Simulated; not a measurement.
# From PBE to G0W0: SnS2 (2H monolayer)

Wanted: the gap of SnS2 (2H monolayer) with a many-body correction, and the time that it takes.

Main program and level: unnamed code; PBE, then G0W0 on it, plane waves, PAW.

## 1. Starting point

The cell holds 3 atoms: 1 Sn and 2 S. Its edges and angles: a = 3.240 Å, b = 3.240 Å, c = 33.500 Å, α = 90.0°, β = 90.0°, γ = 120.0°. Vacuum lies along c.

The start is a generated structure, not a measured one. The Coulomb interaction is cut off across the vacuum.

## 2. Relaxing the structure

The structure is relaxed first.

This step: DFT, PBE, plane waves, PAW; PAW set soft_1.

The input, input.yaml:

```yaml
crystal:
  lattice:
    - [3.23988938, 0.0, 0.0]
    - [-1.61994469, 2.8058265085, 0.0]
    - [0.0, 0.0, 33.5]
  atoms:
    - { symbol: Sn, position: [0.3333333333, 0.6666666667, 0.5] }
    - { symbol: S, position: [0.6666666667, 0.3333333333, 0.547214277] }
    - { symbol: S, position: [0.6666666667, 0.3333333333, 0.452785723] }
  periodic: [true, true, false]
kpoints:
  mp_grid: { grid: [9, 9, 1] }
hamiltonian:
  xc: pbe
  pseudopotentials: { kind: paw, paw: { folder: soft_1 } }
scf:
  occupations: { method: fermi_dirac, width: 0.02 }
relax:
  f_tol: 0.01
  max_steps: 100
  cell: {}
```

The run is started by

```sh
> dft run input.yaml --threads 4 --pin off --max-ram 17510MiB --backend cpu --events-out ev --progress --plain --runs-dir out
```

Numbers of over 12 decimals in the logs are rounded to 6 here.

The log of the run:

```text
Engine: dft, aarch64-unknown-linux-gnu
Pseudopotentials: kind: paw
Pseudopotential: Sn, paw, valence charge 14, recommended cutoff 420 eV (normal), soft_1/Sn.paw
Pseudopotential: S, paw, valence charge 6, recommended cutoff 420 eV (normal), soft_1/S.paw
Functional definition: PBE
  parameter kappa = 0.804
  parameter beta = 0.066725
  exchange = pbe_x(kappa = kappa, mu = beta*pi^2/3)
  correlation = pbe_c(beta = beta)
Crystal: 3 atoms, lattice volume = 304.534 Å³
Basis set: ecut = 420 eV, 6063 PW (Γ), exchange–correlation on 48×48×450 points (8 copies of the dense FFT grid, shifted against one another)
Bands: 17, of which v1, the nominal top of the filled ones, is band 13 counted from 1 (12 counted from 0)
Symmetry: 12 space group operations
Space group: P-6m2 (ITA 187), of the structure as read, at distance tolerance 6.7e-5 Å
k-points: 12 of 81 (time reversal used)
Non-local potential: Sn, projectors of the file, l = 0: 2, l = 1: 2, l = 2: 2, l = 3: 1
Non-local potential: S, projectors of the file, l = 0: 2, l = 1: 2, l = 2: 1
PAW form: soft (Blöchl's): semilocal exchange-correlation on the pseudo side does not see the compensation charge
PAW one-centre angular grid: Sn, 590 points (default); XC on 64 Gauss nodes
PAW one-centre angular grid: S, 110 points (default); XC on 64 Gauss nodes
Initial density: superposition of atomic densities (neutral atoms: chi_scale 0, normalization atom)
Initial wavefunctions: pseudopotential atomic-orbital guess
Functional: x = pbe(κ = 0.804, μ = 0.219515), c = pbe(β = 0.066725)
SCF iter   1: F=—  HF=-7828.132823 eV  |F-HF|=—  |Δ(HF+E_count)|=         —  Δρ=2.16e-2  dr2=2.03e0  ethr=3.10e-3  ⟨swp⟩=19.2  Hψ=2418  notcnv=0
preconditioner: auto → Resta (q_TF=auto, 1.810 Å⁻¹)  ε∞=1.4  [insulator: Δε(μ)=1.201 eV  Ē_g=16.285 eV  σ=0.020 eV  W_gap=1.00  n_scr=18 (ndim 8)  ℏωp=10.8 eV  f_vac=0.781  D(μ)=0.00/eV (n_scr^D=0)  ε∞_Penn≈1.4  vacuum switching on, ρ_ref=1.9e-2 e/Å³]
SCF iter   2: F=—  HF=-7827.492311 eV  |F-HF|=—  |Δ(HF+E_count)|=   6.41e-1  Δρ=8.33e-3  dr2=2.45e-1  ethr=3.10e-3  ⟨swp⟩=5.1  Hψ=684  notcnv=0
SCF iter   3: F=—  HF=-7827.456880 eV  |F-HF|=—  |Δ(HF+E_count)|=   3.54e-2  Δρ=4.00e-3  dr2=6.91e-2  ethr=9.42e-4  ⟨swp⟩=5.1  Hψ=550  notcnv=0
SCF iter   4: F=—  HF=-7827.446113 eV  |F-HF|=—  |Δ(HF+E_count)|=   1.08e-2  Δρ=1.60e-3  dr2=4.12e-3  ethr=2.66e-4  ⟨swp⟩=4.6  Hψ=500  notcnv=0
SCF iter   5: F=—  HF=-7827.446708 eV  |F-HF|=—  |Δ(HF+E_count)|=   5.95e-4  Δρ=2.13e-4  dr2=1.43e-4  ethr=1.58e-5  ⟨swp⟩=3.2  Hψ=482  notcnv=0
SCF iter   6: F=—  HF=-7827.446717 eV  |F-HF|=—  |Δ(HF+E_count)|=   8.48e-6  Δρ=3.79e-5  dr2=5.29e-6  ethr=5.48e-7  ⟨swp⟩=3.8  Hψ=514  notcnv=0
SCF iter   7: F=—  HF=-7827.446713 eV  |F-HF|=—  |Δ(HF+E_count)|=   3.16e-6  Δρ=1.22e-5  dr2=3.59e-7  ethr=2.04e-8  ⟨swp⟩=3.2  Hψ=473  notcnv=0
SCF iter   8: F=-7827.446713 eV  HF=-7827.446713 eV  |F-HF|=3.52e-8  |Δ(HF+E_count)|=   8.04e-8  Δρ=3.86e-6  dr2=4.37e-8  ethr=3.85e-10  ⟨swp⟩=8.3  Hψ=1167  notcnv=0
SCF 1 converged in 8 iterations: F = -7827.446713 eV  dr2 = 4.37e-8
  greatest PAW one-centre occupation: 0.993 electrons in one spin orbital (limit 2), on the Sn atom at site 0 (counted from 0), in its partial waves of l = 2
relax step   1: F+E_penalty+E_count = -7827.44671327 eV  Δ(F+E_penalty+E_count) = +0.000e0 eV  max|allowed force component| = 1.770e0 eV/Å  Δτ_max = 0.0000 Å  P = +21.343 N/m  Ω = 304.534 Å³  fix = [c, alpha, beta]  reactions: c +0.000 N/m  (8 SCF iters, dr2 threshold 1.00e-7 eV, accepted)
[... from here on, the SCF cycles and remarks between the steps are left out ...]
relax step   2: F+E_penalty+E_count = -7828.37156573 eV  Δ(F+E_penalty+E_count) = -9.249e-1 eV  max|allowed force component| = 2.238e-2 eV/Å  Δτ_max = 0.0638 Å  P = +8.845 N/m  Ω = 334.933 Å³  energy of the carried Pulay correction = -6.848e-4 eV  fix = [c, alpha, beta]  reactions: c +0.000 N/m  (7 SCF iters, dr2 threshold 3.00e-7 eV, accepted)
relax step   3: F+E_penalty+E_count = -7828.60588311 eV  Δ(F+E_penalty+E_count) = -2.343e-1 eV  max|allowed force component| = 1.092e0 eV/Å  Δτ_max = 0.0904 Å  P = +2.604 N/m  Ω = 366.860 Å³  energy of the carried Pulay correction = -1.338e-3 eV  fix = [c, alpha, beta]  reactions: c +0.000 N/m  (7 SCF iters, dr2 threshold 3.00e-7 eV, accepted)
relax step   4: F+E_penalty+E_count = -7828.69253326 eV  Δ(F+E_penalty+E_count) = -8.665e-2 eV  max|allowed force component| = 1.397e-1 eV/Å  Δτ_max = 0.0536 Å  P = +0.732 N/m  Ω = 374.275 Å³  energy of the carried Pulay correction = -1.481e-3 eV  fix = [c, alpha, beta]  reactions: c +0.000 N/m  (6 SCF iters, dr2 threshold 3.00e-7 eV, accepted)
relax step   5: F+E_penalty+E_count = -7828.69631112 eV  Δ(F+E_penalty+E_count) = -3.778e-3 eV  max|allowed force component| = 2.438e-2 eV/Å  Δτ_max = 0.0091 Å  P = -0.026 N/m  Ω = 378.629 Å³  energy of the carried Pulay correction = -1.563e-3 eV  fix = [c, alpha, beta]  reactions: c -0.000 N/m  (5 SCF iters, dr2 threshold 3.00e-7 eV, accepted)
relax step   6: F+E_penalty+E_count = -7828.69635530 eV  Δ(F+E_penalty+E_count) = -4.418e-5 eV  max|allowed force component| = 3.544e-4 eV/Å  Δτ_max = 0.0017 Å  P = -0.001 N/m  Ω = 378.542 Å³  energy of the carried Pulay correction = -1.561e-3 eV  fix = [c, alpha, beta]  reactions: c -0.000 N/m  (3 SCF iters, dr2 threshold 3.71e-8 eV, accepted)
relax step   7: F+E_penalty+E_count = -7828.70073084 eV  Δ(F+E_penalty+E_count) = -4.376e-3 eV  max|allowed force component| = 2.571e-4 eV/Å  Δτ_max = 0.0000 Å  P = +0.076 N/m  Ω = 378.542 Å³  fix = [c, alpha, beta]  reactions: c +0.000 N/m  stress off target by 7.58e-2 N/m on what of the cell is left free  SCF on the basis re-selected at this cell (its energy is not comparable with the rows above)  (6 SCF iters)
relax step   8: F+E_penalty+E_count = -7828.70076066 eV  Δ(F+E_penalty+E_count) = -2.982e-5 eV  max|allowed force component| = 8.194e-5 eV/Å  Δτ_max = 0.0002 Å  P = +0.008 N/m  Ω = 379.008 Å³  energy of the carried Pulay correction = -6.352e-6 eV  fix = [c, alpha, beta]  reactions: c +0.000 N/m  (5 SCF iters, dr2 threshold 8.29e-9 eV, accepted)
relax step   9: F+E_penalty+E_count = -7828.70076735 eV  Δ(F+E_penalty+E_count) = -6.694e-6 eV  max|allowed force component| = 8.574e-5 eV/Å  Δτ_max = 0.0000 Å  P = +0.007 N/m  Ω = 379.008 Å³  fix = [c, alpha, beta]  reactions: c +0.000 N/m  stress off target by 7.43e-3 N/m on what of the cell is left free  SCF on the basis re-selected at this cell (its energy is not comparable with the rows above)  (7 SCF iters)
basis re-selected at this cell: Δ(F+E_penalty+E_count) = -6.694e-6 eV, ΔP = -0.000 N/m vs the last step (what re-selecting the basis moved, of the pressure what is left beyond the Pulay correction that the steps carried, after the strain that the cell walked since its last selection, with what the two solves' SCF thresholds leave and, on support functions, any second-order correction that the steps lacked; it is no m [...]
SCF converged after 7 iterations
Free energy (F): -7828.700767 eV
Harris-Foulkes:  -7828.700767 eV  (|F-HF|=3.49e-10)
Internal energy: -7828.700767 eV  (E = F + TS)
E sigma→0 (E₀):  -7828.700767 eV
Fermi energy:    -6.009916 eV
--- Per-component energies (eV) ---
  E_band       = -461.562262
  E_kinetic    = 377.247840
  E_local      = -39029.160131  (includes V_loc(G=0)·N_el)
  E_nonlocal   = 214.203803
  E_hartree    = 19282.433319
  E_xc         = -301.338748
  E_vxc        = -242.703764  (∫ρ·V_xc dr)
  E_paw        = -5588.707402  (= ΣΔE_a)
  E_vpaw       = -346.017211  (= ΣTr[D̂ρ^β])
  E_aug_tail   = 0.000295  (compensation charges beyond the density's cutoff)
  E_ewald      = 17216.620256
  E_smearing   = -0.000000  (= −TS)
  E_closure    = 0.000000  (closes the sum)
  Σ components = -7828.700767   (vs F -7828.700767, Δ=0.00e0)
--- Forces (eV/Å), atoms counted from 1 ---
  atom   1  Sn     0.00000000     0.00000000     0.00000000
  atom   2  S      0.00000000    -0.00000000    -0.00008574
  atom   3  S      0.00000000    -0.00000000     0.00008574
  max |Σ_I F_I| component: 8.79e-17 eV/Å
--- 2D stress c σ (N/m, compression-positive) ---
        0.007435       0.000000       0.000000
        0.000000       0.007435       0.000000
        0.000000       0.000000       0.000000
  P = ½ c Tr σ = 0.0074 N/m
--- Relaxed structure (7 steps of the walk, 7 accepted, 2 SCFs on fresh bases) ---
  F+E_penalty+E_count = -7828.70076735 eV   max|allowed force component| = 8.574e-5 eV/Å   (the final SCF, on the basis selected at the relaxed cell)
  cell:  # Å, volume = 379.0080 Å³
    - [3.614402, 0, 0.0]
    - [-1.807201, 3.130164, 0.0]
    - [0.0, 0.0, 33.5]
  atoms:
    - { symbol: Sn, position: [0.333333, 0.666667, 0.5] }
    - { symbol: S, position: [0.666667, 0.333333, 0.548234] }
    - { symbol: S, position: [0.666667, 0.333333, 0.451766] }
```

Run time: 15 s. Hardware: 4 threads of Arm Neoverse V1, shared host; peak memory 0.57 GiB.

The steps of the relaxation:

| step | energy less that of the first step (eV) | largest force component (eV/Å) | volume (Å³) |
| --- | --- | --- | --- |
| 1 | 0.0000 | 1.7702 | 304.53 |
| 2 | -0.9249 | 0.0224 | 334.93 |
| 3 | -1.1592 | 1.0916 | 366.86 |
| 4 | -1.2458 | 0.1397 | 374.27 |
| 5 | -1.2496 | 0.0244 | 378.63 |
| 6 | -1.2496 | 0.0004 | 378.54 |
| 7* | -1.2540 | 0.0003 | 378.54 |
| 8 | -1.2540 | 0.0001 | 379.01 |
| 9* | -1.2541 | 0.0001 | 379.01 |

Relaxation steps marked * repeat the geometry before them on a plane-wave basis chosen anew for their cell, so energy and pressure can jump there.

Forces are held to the 12 operations that the run works with; a distortion that breaks them can't arise in this run.

| cell as run | before | after | change |
| --- | --- | --- | --- |
| a (Å) | 3.240 | 3.614 | +11.6 % |
| b (Å) | 3.240 | 3.614 | +11.6 % |

The atoms that moved most (Å, along periodic axes as changes of fractional coordinates times the final cell, across vacuum about the mean position):

| atom | dx | dy | dz | length |
| --- | --- | --- | --- | --- |
| S2 | 0.000 | 0.000 | 0.034 | 0.034 |
| S3 | 0.000 | 0.000 | -0.034 | 0.034 |

The relaxed structure:

```
Sn S
1.0
     3.61440    0.00000    0.00000
    -1.80720    3.13016    0.00000
     0.00000    0.00000   33.50000
Sn S
1 2
Direct
  0.33333 0.66667 0.50000
  0.66667 0.33333 0.54823
  0.66667 0.33333 0.45177
```

## 3. Bands along the symmetry lines

Levels along a band path and on the mesh show where this functional puts the band edges.

The cell differs from the one that the last finished run ended in (c 33.500 → 29.700 Å).

The input, input.yaml:

```yaml
crystal:
  lattice:
    - [3.614401902, 0.0, 0.0]
    - [-1.807200951, 3.1301638666, 0.0]
    - [0.0, 0.0, 29.7]
  atoms:
    - { symbol: Sn, position: [0.3333333333, 0.6666666667, 0.5] }
    - { symbol: S, position: [0.6666666667, 0.3333333333, 0.5544052191] }
    - { symbol: S, position: [0.6666666667, 0.3333333333, 0.4455947809] }
  periodic: [true, true, false]
kpoints:
  mp_grid: { grid: [6, 6, 1] }
  band_path:
    path:
      - [0, 0, 0]
      - [0.5, 0, 0]
      - [0.3333333333333, 0.3333333333333, 0]
      - [0, 0, 0]
    npoints: 10
hamiltonian:
  xc: pbe
  pseudopotentials: { kind: paw, paw: { folder: soft_1 } }
scf:
  occupations: { method: fermi_dirac, width: 0.02 }
  n_extra_bands: 5
output:
  eigenvalues: true
  forces: true
  stress: true
  write_density: true
  write_potential: true
  elf: true
  volumetric_format: npy
```

The log of the run:

```text
[...]
Crystal: 3 atoms, lattice volume = 336.016 Å³
Basis set: ecut = 420 eV, 6435 PW (Γ), exchange–correlation on 50×50×400 points (8 copies of the dense FFT grid, shifted against one another)
Bands: 18, of which v1, the nominal top of the filled ones, is band 13 counted from 1 (12 counted from 0)
Symmetry: 12 space group operations
[...]
k-points: 7 of 36 (time reversal used)
[...]
SCF iter   1: F=—  HF=-7829.341204 eV  |F-HF|=—  |Δ(HF+E_count)|=         —  Δρ=1.88e-2  dr2=2.28e0  ethr=3.10e-3  ⟨swp⟩=19.3  Hψ=1419  notcnv=0
[...]
SCF iter   9: F=-7828.689356 eV  HF=-7828.689356 eV  |F-HF|=6.07e-9  |Δ(HF+E_count)|=   5.94e-8  Δρ=1.15e-6  dr2=7.77e-9  ethr=3.85e-10  ⟨swp⟩=26.4  Hψ=1450  notcnv=0
SCF 1 converged in 9 iterations: F = -7828.689356 eV  dr2 = 7.77e-9
[...]
NSCF: frozen V_eff on 31 k-points
SCF converged after 9 iterations
Free energy (F): -7828.689356 eV
[...]
Internal energy: -7828.689356 eV  (E = F + TS)
E sigma→0 (E₀):  -7828.689356 eV
Fermi energy:    -6.034174 eV
[...]
--- Forces (eV/Å), atoms counted from 1 ---
  atom   1  Sn     0.00000000    -0.00000000     0.00000000
  atom   2  S      0.00000000     0.00000000     0.00005881
  atom   3  S      0.00000000     0.00000000    -0.00005881
  max |Σ_I F_I| component: 5.09e-17 eV/Å
--- 2D stress c σ (N/m, compression-positive) ---
        0.048792      -0.000000       0.000000
        0.000000       0.048792       0.000000
        0.000000       0.000000       0.000000
  P = ½ c Tr σ = 0.0488 N/m
--- Band table (eV; the first three rows and the last of 7) ---
  k-point 0: bands = [... 9 lower, -7.1877, -7.1877, -6.4198, -6.4198, -5.3253, -1.8456 (-1.8456°), -1.3831, -1.3831, ... 1 higher]
  k-point 1: bands = [... 9 lower, -7.9866, -7.6377, -7.3004, -6.5919, -4.5088, -2.3376, -0.9194 (-0.9194°), -0.8854, ... 1 higher]
  k-point 2: bands = [... 9 lower, -9.5598, -8.3467, -6.9975, -6.8996, -5.0883, -3.1913, -1.1197, -0.6485, ... 1 higher]
  k-point 6: bands = [... 9 lower, -9.9405, -9.5537, -8.5721, -6.5713, -4.8018, -3.4637, 0.2684, 0.5325, ... 1 higher]
  ° read free of the cell's end (the report's vacuum.weakly_bound_levels)
```

Run time: 3.8 s. Hardware: 4 threads; peak memory 0.54 GiB.

Reading the cycles: dr2 is the Hartree energy of the density residual (eV), the measure of convergence; HF is the Harris–Foulkes estimate of the energy, which meets the free energy F at convergence.

Numbers from this step:

* filled bands: 13
* gap: 0.7794 eV
* valence top at: Γ
* conduction bottom at: M
* least direct gap: 1.065 eV
* cell height: 29.70 Å
* thickness between outer atoms: 3.232 Å
* ionisation potential (top face): 6.420 eV
* electron affinity (top face): 5.640 eV

Over mesh and path the gap is 0.779 eV, from k = Γ to k = (0.500, 0.000, 0.000). The least direct gap found is 1.065 eV, at k = (0.500, 0.000, 0.000).

The electronic bands at the labelled points (eV, zero at the top of the highest nominally filled band):

| point | band 10 | band 11 | band 12 | band 13 | band 14 | band 15 | band 16 | band 17 |
| --- | --- | --- | --- | --- | --- | --- | --- | --- |
| Γ | -0.77 | -0.77 | 0.00 | 0.00 | 1.09 | 4.57 | 5.04 | 5.04 |
| halfway | -2.34 | -1.60 | -0.81 | -0.33 | 1.77 | 3.62 | 5.65 | 5.73 |
| M | -3.62 | -2.22 | -0.62 | -0.29 | 0.78 | 2.81 | 4.82 | 5.70 |
| halfway | -3.74 | -3.03 | -1.42 | -0.22 | 1.32 | 3.24 | 5.72 | 5.85 |
| K | -3.52 | -3.13 | -2.15 | -0.15 | 1.62 | 2.96 | 6.69 | 6.95 |
| halfway | -2.59 | -2.40 | -0.82 | -0.60 | 2.04 | 3.99 | 5.02 | 6.14 |
| Γ | -0.77 | -0.77 | 0.00 | 0.00 | 1.09 | 4.57 | 5.04 | 5.04 |

Valence density in the ca plane at fractional y = 0.333, with atoms of S within 0.2 Å of it. It is the smooth field of the valence electrons, not physical close to the nuclei.

Ten even steps from '0' (0.0 e/Å³) to '9' (1.1 e/Å³), each cell a mean:
```
00000000000000000135653211245542000000000000
00000000000000000379996211489985100000000000
00000000000000001497497312496497200000000000
00000000000000001498697312498796200000000000
00000000000000000257874211368863100000000000
00000000000000000013332222233321000000000000
00000000000000000000111222211100000000000000
00000000000000000000011232211000000000000000
00000000000000000001122222222110000000000000
```
Columns run along c (16.0 Å, from fractional 0.20 to 0.74 of the cell), rows up along a (3.6 Å). Atoms in or near the plane, at fractional coordinates: S at (0.55, 0.67), S at (0.45, 0.67).

Electrostatic potential energy in the ca plane at fractional y = 0.333, with atoms of S within 0.2 Å of it. With pseudopotentials it is smooth inside the atoms' cores, unlike the true potential.

Ten even steps from '0' (-44 eV) to '9' (0 eV), each cell a mean:
```
99999999999999999986678888886679999999999999
99999999999999999851026888840027999999999999
99999999999999999720104898710105999999999999
99999999999999999830005898720006999999999999
99999999999999999963247888863258999999999999
99999999999999999998888877888889999999999999
99999999999999999999988766789999999999999999
99999999999999999999988656789999999999999999
99999999999999999999988777888999999999999999
```
Columns run along c (16.0 Å, from fractional 0.20 to 0.74 of the cell; values clipped at the 3rd and 97th percentile), rows up along a (3.6 Å). Atoms in or near the plane, at fractional coordinates: S at (0.55, 0.67), S at (0.45, 0.67).

(Continued in part 2 of 2.)

[Paths, hosts, dates, memory and timing lines, banners, echoed tables and standing remarks are left out of the program output.]

[Logs are printed without paths, hosts, clocks, repeated set-up lines and the standing remarks that a program may print on its own settings, such as how far it seeks lower states.]

[Runs of the session that timed out or met a known fault of the program may be left out.]

[Cells called generated may have been cut or substituted from an entry of the Crystallography Open Database or the Materials Project.]

[Hosts, paths, dates, database ids (printed as entryN), source tags and the programs' standing remarks are cut or masked in the printed files.]
